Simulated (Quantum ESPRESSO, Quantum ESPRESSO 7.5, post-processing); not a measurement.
# 1T-HfSSe, 1 layer, stepped through the field along the normal

What law, if any, do the results for 1T-HfSSe, 1 layer follow against the field along the normal?

Calculated with Quantum ESPRESSO 7.5; plane-wave DFT, PBE, PseudoDojo fully relativistic norm-conserving pseudopotentials (geometry by pw.x at PBE-D3(BJ), GBRV ultrasoft).

This is a report of a sequence of runs, with most program output left out.

## Step 1: The structure

The cell holds 3 atoms: 1 Se, 1 Hf and 1 S. Cell: a = 3.700 Å, b = 3.700 Å, c = 20.362 Å, α = 90.0°, β = 90.0°, γ = 120.0°. It derives from HfSSe. Vacuum lies along c.

Set-up: Cell and atoms are relaxed without a field with a D3(BJ) correction and then held. Sawtooth field with dipole correction, 17 Å of vacuum in the starting cell, Fermi-Dirac smearing of 0.002 Ry; bands along a path at each field. Spin-orbit coupling with fully relativistic files.

Members -0.1, 0.2 and -0.2 took the same steps and show in the table alone.

This sheet is a model structure: its symmetry is held, and its stability is not tested here.

## Step 2: Variable-cell relaxation of the reference

What the set-up leaves free in this member is relaxed.

The input, ref.relax.in:

```
&control
  prefix = 'ref.relax'
  outdir = './out'
  pseudo_dir = './pseudo'
  nstep = 80
  forc_conv_thr = 0.0004
  calculation = 'vc-relax'
  etot_conv_thr = 1e-06
/
&system
  ibrav = 0
  nat = 3
  ntyp = 3
  ecutwfc = 50
  ecutrho = 250
  vdw_corr = 'grimme-d3'
  dftd3_version = 4
  occupations = 'smearing'
  smearing = 'fd'
  degauss = 0.004
/
&electrons
  conv_thr = 1e-09
  mixing_beta = 0.4
  electron_maxstep = 120
  mixing_mode = 'plain'
/
&ions
/
&cell
  cell_dofree = '2Dxy'
  press_conv_thr = 0.3
/
ATOMIC_SPECIES
  Se  78.9710  se_pbe_v1.uspp.F.UPF
  Hf  178.4900  hf_pbe_v1.uspp.F.UPF
  S   32.0600  s_pbe_v1.4.uspp.F.UPF
CELL_PARAMETERS angstrom
  3.70000000000000 0.00000000000000 0.00000000000000
  -1.85000000000000 3.20429399400242 0.00000000000000
  0.00000000000000 0.00000000000000 20.36212157517727
ATOMIC_POSITIONS crystal
  Se  0.666666666700 0.333333333300 0.417441766499
  Hf  0.000000000000 0.000000000000 0.505959690732
  S   0.333333333300 0.666666666700 0.582558233501
K_POINTS automatic
  12 12 1 0 0 0
```

On the command line:

```console
> OMP_NUM_THREADS=1 mpirun -n 4 pw.x -nk 4 -in ref.relax.in > ref.relax.out
```

Elapsed: 5.5 min, on 4 MPI ranks of Arm Neoverse V1, shared host; peak memory 1.2 GiB.

Relaxation path:

```csv
step,energy less that of the first step (eV),largest force (eV/Å),volume (Å³)
1,0.0000,1.8237,241.41
2,-0.1346,1.4354,239.85
3,-0.2435,0.9690,238.17
4,-0.3225,0.2236,235.80
5,-0.3257,0.0295,235.44
6,-0.3261,0.0238,235.66
7,-0.3265,0.0187,235.90
8,-0.3271,0.0171,236.26
9,-0.3277,0.0160,236.80
10,-0.3284,0.0114,237.61
11,-0.3286,0.0060,238.52
12,-0.3286,0.0031,238.54
13,-0.3294,0.0025,238.54
```

| cell as run | before | after | change |
| --- | --- | --- | --- |
| a (Å) | 3.700 | 3.678 | -0.6 % |
| b (Å) | 3.700 | 3.678 | -0.6 % |

The atoms that moved most (Å, along periodic axes as changes of fractional coordinates times the final cell, across vacuum about the mean position):

```csv
atom,dx,dy,dz,length
Se1,0.000,0.000,0.167,0.167
S3,0.000,0.000,-0.165,0.165
```

The relaxed structure:

```cif
data_structure
_symmetry_space_group_name_H-M 'P 1'
_symmetry_Int_Tables_number 1
_cell_length_a 3.6779
_cell_length_b 3.6779
_cell_length_c 20.3621
_cell_angle_alpha 90.000
_cell_angle_beta 90.000
_cell_angle_gamma 120.000
_cell_volume 238.54
loop_
_atom_site_label
_atom_site_type_symbol
_atom_site_fract_x
_atom_site_fract_y
_atom_site_fract_z
_atom_site_occupancy
Se1 Se 0.66667 0.33333 0.42566 1
Hf2 Hf 0.00000 0.00000 0.50583 1
S3 S 0.33333 0.66667 0.57447 1
```

 The last row is no step: it is a fresh SCF in the final cell with a new plane-wave basis, -1 meV from the row before.

Numbers from this step:

* free energy: -3089.0607 eV
* Fermi energy: -1.422 eV

## Step 3: Ground state, 0 V/Å

The self-consistent run of this member.

Level of this step: plane-wave DFT, PBE, PseudoDojo fully relativistic norm-conserving pseudopotentials (Quantum ESPRESSO 7.5).

The input, m0.scf.in:

```
&control
  prefix = 'm0.scf'
  outdir = './out'
  pseudo_dir = './pseudo'
  calculation = 'scf'
  tprnfor = .true.
  tefield = .true.
  dipfield = .true.
/
&system
  ibrav = 0
  nat = 3
  ntyp = 3
  ecutwfc = 78
  ecutrho = 312
  occupations = 'smearing'
  smearing = 'fd'
  degauss = 0.002
  edir = 3
  emaxpos = 0.97
  eopreg = 0.04
  eamp = 0.0
  noncolin = .true.
  lspinorb = .true.
  nbnd = 40
/
&electrons
  conv_thr = 1e-09
  mixing_beta = 0.4
  electron_maxstep = 120
  mixing_mode = 'plain'
/
ATOMIC_SPECIES
  Se  78.9710  Se.dojo-fr-pbe-0.4-standard.upf
  Hf  178.4900  Hf.dojo-fr-pbe-0.4-standard.upf
  S   32.0600  S.dojo-fr-pbe-0.4-standard.upf
CELL_PARAMETERS angstrom
  3.67791337200000 0.00000000000000 0.00000000000000
  -1.83895668600000 3.18516641300000 0.00000000000000
  0.00000000000000 0.00000000000000 20.36212157500000
ATOMIC_POSITIONS crystal
  Se  0.666666666700 0.333333333300 0.425662042700
  Hf  0.000000000000 0.000000000000 0.505825737200
  S   0.333333333300 0.666666666700 0.574471910900
K_POINTS automatic
  6 6 1 0 0 0
```

On the command line:

```console
> OMP_NUM_THREADS=1 mpirun -n 4 pw.x -nk 2 -in m0.scf.in > m0.scf.out
```

It took 3.8 min on 4 MPI ranks; peak memory 1.4 GiB.

This step gave:

* free energy: -5141.4815 eV
* Fermi energy: -1.048 eV
* dipole along the normal: 0.002165 e·Å
* valence top, on the run's zero: -1.345 eV
* conduction bottom, on the run's zero: -0.7211 eV
* gap by band count: 0.6242 eV

## Step 4: Electrostatic potential, 0 V/Å

plot_num = 11 writes the bare and Hartree potential, from which vacuum levels or, in a crystal, the mean potential are read.

The input, m0.pot.in:

```
&inputpp
  prefix = 'm0.scf'
  outdir = './out'
  filplot = 'm0.pot.dat'
  plot_num = 11
/
```

On the command line:

```console
> OMP_NUM_THREADS=1 mpirun -n 4 pp.x -in m0.pot.in > m0.pot.out
```

It took 1 s on 4 MPI ranks; peak memory 0.09 GiB; 3.9 s of CPU time.

Numbers from this step:

| Item | Value |
| --- | --- |
| slope of the potential above | 1.17e-5 eV/Å |
| upper vacuum line continued to the top atoms, over the valence top | 5.581 eV |
| slope of the potential below | -1.36e-5 eV/Å |
| lower vacuum line continued to the bottom atoms, over the valence top | 5.614 eV |
| vacuum level at the upper face over the valence top of the mesh | 5.581 eV |
| vacuum level at the lower face over the valence top of the mesh | 5.615 eV |

Electrostatic potential energy of an electron, with the sawtooth; zero at the highest filled level of the SCF mesh. Potential energy, planar mean against z:

| z (Å) | potential energy, planar mean (eV) |
| --- | --- |
| 0 | 5.61 |
| 1 | 5.61 |
| 2 | 5.61 |
| 3 | 5.61 |
| 4 | 5.61 |
| 5 | 5.61 |
| 6 | 5.60 |
| 7 | 5.33 |
| 8 | -0.179 |
| 9 | -7.72 |
| 10 | -14.4 |
| 11 | -7.68 |
| 12 | -5.96 |
| 13 | 4.93 |
| 14 | 5.55 |
| 15 | 5.58 |
| 16 | 5.58 |
| 17 | 5.58 |
| 18 | 5.58 |
| 19 | 5.58 |
| 20 | 5.59 |

## Step 5: Bands along a path, 0 V/Å

Bands along a path place the edges.

m0.bands.in is the input of step 3 with these lines changed:

```diff
@@ -1,7 +1,6 @@
 &control
-  prefix = 'm0.scf'
+  prefix = 'm0.bands'
   outdir = './out'
   pseudo_dir = './pseudo'
-  calculation = 'scf'
-  tprnfor = .true.
+  calculation = 'bands'
   tefield = .true.
@@ -27,6 +26,6 @@
 &electrons
-  conv_thr = 1e-09
+  conv_thr = 1e-07
   mixing_beta = 0.4
   electron_maxstep = 120
-  mixing_mode = 'plain'
+  mixing_mode = 'local-TF'
 /
@@ -44,3 +43,7 @@
   S   0.333333333300 0.666666666700 0.574471910900
-K_POINTS automatic
-  6 6 1 0 0 0
+K_POINTS crystal_b
+4
+  0.0000000000 0.0000000000 0.0000000000 10
+  0.5000000000 0.0000000000 0.0000000000 10
+  0.3333333333 0.3333333333 0.0000000000 10
+  0.0000000000 0.0000000000 0.0000000000 1
```

On the command line:

```console
> cp -r out/m0.scf.save out/m0.bands.save
> cp out/m0.scf.xml out/m0.bands.xml
> OMP_NUM_THREADS=1 mpirun -n 4 pw.x -nk 4 -in m0.bands.in > m0.bands.out
```

Wall time 2.8 min (4 MPI ranks); peak memory 1.1 GiB.

Read from the output:

```
conduction bottom, on the run's zero : -0.7213 eV
gap by band count                    : 0.6241 eV
```

Band numbers count within the set of bands kept for display. The electronic bands at the labelled points (eV, zero at the highest filled level of the SCF mesh; v1 is the highest filled band, c1 the lowest empty one):

```
  point     v4     v3     v2     v1    c1    c2    c3    c4
      Γ  -0.26  -0.26   0.00   0.00  1.44  1.44  1.49  1.49
halfway  -1.23  -1.15  -0.95  -0.93  1.02  1.05  2.68  2.69
      M  -1.84  -1.84  -1.22  -1.22  0.62  0.62  3.34  3.34
halfway  -2.33  -2.25  -1.87  -1.76  1.47  1.49  3.03  3.19
      K  -2.38  -2.26  -2.24  -2.20  2.21  2.21  2.66  2.93
halfway  -1.81  -1.72  -1.09  -1.02  1.64  1.74  2.06  2.17
      Γ  -0.26  -0.26   0.00   0.00  1.44  1.44  1.49  1.49
```

Along this path the valence top lies at Γ and the conduction bottom at M.

## Step 6: Self-consistent run, 0.1 V/Å

m1.scf.in is the input of step 3 with these lines changed:

```diff
@@ -1,3 +1,3 @@
 &control
-  prefix = 'm0.scf'
+  prefix = 'm1.scf'
   outdir = './out'
@@ -21,3 +21,3 @@
   eopreg = 0.04
-  eamp = 0.0
+  eamp = 0.00194469
   noncolin = .true.
@@ -31,2 +31,3 @@
   mixing_mode = 'plain'
+  startingpot = 'file'
 /
```

On the command line:

```console
> cp -r out/m0.scf.save out/m1.scf.save
> OMP_NUM_THREADS=1 mpirun -n 4 pw.x -nk 2 -in m1.scf.in > m1.scf.out
```

The job ended after 3.1 min (4 MPI ranks; peak memory 1.4 GiB).

Read from the output:

```
free energy                          : -5141.4833 eV
Fermi energy                         : -1.038 eV
dipole along the normal              : 0.03425 e·Å
valence top, on the run's zero       : -1.338 eV
conduction bottom, on the run's zero : -0.7085 eV
gap by band count                    : 0.6291 eV
```

## Step 7: SCF with pw.x, 0.3 V/Å

m5.scf.in is the input of step 6 with these lines changed:

```diff
@@ -1,3 +1,3 @@
 &control
-  prefix = 'm1.scf'
+  prefix = 'm5.scf'
   outdir = './out'
@@ -21,3 +21,3 @@
   eopreg = 0.04
-  eamp = 0.00194469
+  eamp = 0.00583407
   noncolin = .true.
```

On the command line:

```console
> cp -r out/m0.scf.save out/m5.scf.save
> OMP_NUM_THREADS=1 mpirun -n 4 pw.x -nk 2 -in m5.scf.in > m5.scf.out
```

The job ended after 3.7 min (4 MPI ranks; peak memory 1.4 GiB; 15 min of CPU time).

Numbers from this step:

```
free energy                          : -5141.4966 eV
Fermi energy                         : -1.020 eV
dipole along the normal              : 0.09852 e·Å
valence top, on the run's zero       : -1.325 eV
conduction bottom, on the run's zero : -0.6855 eV
gap by band count                    : 0.6392 eV
```

## Step 8: Self-consistent run, 0.4 V/Å

m6.scf.in is the input of step 7 with these lines changed:

```diff
@@ -1,3 +1,3 @@
 &control
-  prefix = 'm5.scf'
+  prefix = 'm6.scf'
   outdir = './out'
@@ -21,3 +21,3 @@
   eopreg = 0.04
-  eamp = 0.00583407
+  eamp = 0.00777876
   noncolin = .true.
```

On the command line:

```console
> cp -r out/m0.scf.save out/m6.scf.save
> OMP_NUM_THREADS=1 mpirun -n 4 pw.x -nk 2 -in m6.scf.in > m6.scf.out
```

Elapsed: 3.8 min, on 4 MPI ranks; peak memory 1.4 GiB; 15 min of CPU time.

This step gave:

| Item | Value |
| --- | --- |
| free energy | -5141.5080 eV |
| Fermi energy | -1.012 eV |
| dipole along the normal | 0.1307 e·Å |
| valence top, on the run's zero | -1.320 eV |
| conduction bottom, on the run's zero | -0.6752 eV |
| gap by band count | 0.6444 eV |

## Step 9: The series side by side

The series in one table, energies over the lowest:

| the field along the normal | dipole (e Å) | gap along the path (eV) | upper vacuum line at the top atoms, over the zero (eV) | lower vacuum line at the bottom atoms, over the zero (eV) | energy (eV) |
| --- | --- | --- | --- | --- | --- |
| -0.2 V/Å | -0.062 | 0.6144 | 5.757 | 5.406 | 0.0206 |
| -0.1 V/Å | -0.02994 | 0.6193 | 5.669 | 5.51 | 0.0252 |
| 0 V/Å | 0.002165 | 0.6241 | 5.581 | 5.614 | 0.0266 |
| 0.1 V/Å | 0.03425 | 0.6292 | 5.494 | 5.72 | 0.0247 |
| 0.2 V/Å | 0.06643 | 0.634 | 5.408 | 5.828 | 0.0197 |
| 0.3 V/Å | 0.09852 | 0.6393 | 5.324 | 5.937 | 0.0115 |
| 0.4 V/Å | 0.1307 | 0.6444 | 5.24 | 6.047 | 0.0000 |

## Step 10: Worked from the printed numbers

4πα/A = 180.95 × 0.3209 e Å²/V / 11.715 Å² = 4.96 Å.

In linear response the energy changes by −(p₀ + p)E/2: at 0.2 V/Å, −(0.0022 + 0.0664) × 0.2/2 = -0.0069 eV; the runs give -0.0069 eV.

## Step 11: Outcome

```yaml
4pi_alpha_a_from_the_weak_fields: 4.96 Å
gap_along_the_path_at_minus_0p2_v_a_and_at_0p4_v_a: 0.61, 0.64 eV
upper_vacuum_line_at_the_top_atoms_over_the_zero_at_minus_0p2_v_a_and_at_0p4_v_a: 5.76, 5.24 eV
lower_vacuum_line_at_the_bottom_atoms_over_the_zero_at_minus_0p2_v_a_and_at_0p4_v_a: 5.41, 6.05 eV
```

What this shows: The series holds 7 members; 4πα/A from the weak fields: 4.96 Å (PBE, PseudoDojo fully relativistic norm-conserving). The strongest fields leave the weak-field line by 0.2 % of the induced dipole. From -0.2 V/Å to 0.4 V/Å the gap along the path rises from 0.61 to 0.64 eV. From -0.2 V/Å to 0.4 V/Å the upper vacuum line at the top atoms, over the zero falls from 5.76 to 5.24 eV. From -0.2 V/Å to 0.4 V/Å the lower vacuum line at the bottom atoms, over the zero rises from 5.41 to 6.05 eV. Ions are held; semilocal gaps are too small; in strong fields empty levels can belong to the vacuum.

[Logs are printed without paths, hosts, clocks, repeated set-up lines and the standing remarks that a program may print on its own settings, such as how far it seeks lower states.]

[Hosts, paths, dates, database ids (printed as entryN), source tags and the programs' standing remarks are cut or masked in the printed files.]

[Maps of the electrostatic potential energy from the unnamed code leave out the sawtooth potential of an applied field or a dipole correction, so their vacuum need not be flat; planar profiles and work functions include it.]
